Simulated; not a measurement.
Computed results, one entry a study.

**Phonon-limited resistivity of ordered AlNi**

The structure is cubic, space group Pm-3m (No. 221). The conventional cell has a = 2.862 Å, b = 2.862 Å, c = 2.862 Å, α = 90.00°, β = 90.00°, γ = 90.00°. Nearest to Al lie 8 Ni at 2.48 Å. Nearest to Ni lie 8 Al at 2.48 Å. Farther neighbours are not listed.

```
method                                          : DFT PBEsol, scalar-relativistic, plane waves, PAW
program                                         : unnamed code
settings of one run                             : cutoff 420 eV, 9×9×9 k-mesh, Methfessel-Paxton occupations, smearing width 0.2 eV, 16×16×16 scattering mesh, 3×3×3 q-mesh
cost                                            : 10 runs, 10 min in all on 4 threads of Arm Neoverse N1, shared host (the runs of this entry)
notes                                           : The structure was built from a prototype and need not be the compound’s stable phase. The program’s warnings: near symmetry operations not taken. The resistivity is not converged: the component that moves most changes by 26 % between the two finest meshes at 300 K. The structure is a hand-built model. In the run quoted no mode is imaginary at the wavevectors of the 3×3×3 mesh; wavevectors off that mesh are interpolated. Only scattering by harmonic phonons counts; impurities, grain boundaries and thermal expansion are left out. The structure was built by hand as an ordered model, and its stability against other phases was not tested.
run                                             : PBEsol, q 3×3×3, k 9×9×9, scattering 16×16×16
coupling constant λ                             : 0.268
log mean phonon energy ħω_log                   : 19.6 meV
states at the Fermi level                       : 0.404 states/eV/spin/cell
resistivity at 300 K                            : 6.36 μΩ cm
Drude plasma energy                             : 6.97 eV
resistivity times mean free path                : 7.57 × 10⁻¹⁶ Ω m²
Hall coefficient at 300 K                       : 3.2, 3.2, 3.3 (field along x, y, z) × 10⁻¹¹ m³/C
change between its two finest scattering meshes : λ 1 %, resistivity at 300 K 26 %
time of that run                                : 5.8 min
```

On the last rung that gave a resistivity at the base settings (q 3×3×3, k 9×9×9, scattering 16×16×16), ordered AlNi has λ = 0.27 and a phonon-limited resistivity of 6.36 μΩ cm at 300 K.

[Logs are printed without paths, hosts, clocks, repeated set-up lines and the standing remarks that a program may print on its own settings, such as how far it seeks lower states.]

[Hosts, paths, dates, database ids (printed as entryN), source tags and the programs' standing remarks are cut or masked in the printed files.]
